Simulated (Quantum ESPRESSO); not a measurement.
# Calculated records

```
Ti(0001): thickness series by an ASE script
1.0
     2.95000    0.00000    0.00000
     1.47500    2.55477    0.00000
     0.00000    0.00000   31.39610
Ti
8
Direct
  0.66667 0.66667 0.23888
  0.00000 0.00000 0.31349
  0.66667 0.66667 0.38809
  0.00000 0.00000 0.46270
  0.66667 0.66667 0.53730
  0.00000 0.00000 0.61191
  0.66667 0.66667 0.68651
  0.00000 0.00000 0.76112
# method: plane-wave DFT, PBE, GBRV ultrasoft pseudopotentials (and 1 further level or step)
# program: Quantum ESPRESSO 7.5
# settings of one run: cutoff 40 Ry, smearing, Marzari-Vanderbilt smearing, smearing width 0.02 Ry, SCF threshold 1.00e-7, metal on, maxstep 100, builder hcp0001, a 2.95, (2, 4, 6, 8) layers, vacuum 7.5, k 12, k2 12, c 4.6846, gbrv-pbe-1.5 potentials, 12×12×1 k-mesh, assume isolated esm, esm bc bc1
# cost: 2 runs, 11 min in all on 4 MPI ranks of Arm Neoverse V2, shared host (the runs of this entry)
# notes: The slabs are cut from the bulk at the tabulated lattice constant and not relaxed; the surface energy comes from a straight line through the energies of all but the thinnest slab.
# work function of the thickest slab, PBE, GBRV ultrasoft: 4.43 eV
# unrelaxed surface energy, PBE, GBRV ultrasoft: 2.09 J/m²
# work function of the thickest slab, RPBE, GBRV ultrasoft (made under PBE): 4.33 eV
# unrelaxed surface energy, RPBE, GBRV ultrasoft (made under PBE): 1.94 J/m²
```

[Logs are printed without paths, hosts, clocks, repeated set-up lines and the standing remarks that a program may print on its own settings, such as how far it seeks lower states.]

[Hosts, paths, dates, database ids (printed as entryN), source tags and the programs' standing remarks are cut or masked in the printed files.]

[Maps of the electrostatic potential energy from the unnamed code leave out the sawtooth potential of an applied field or a dipole correction, so their vacuum need not be flat; planar profiles and work functions include it.]
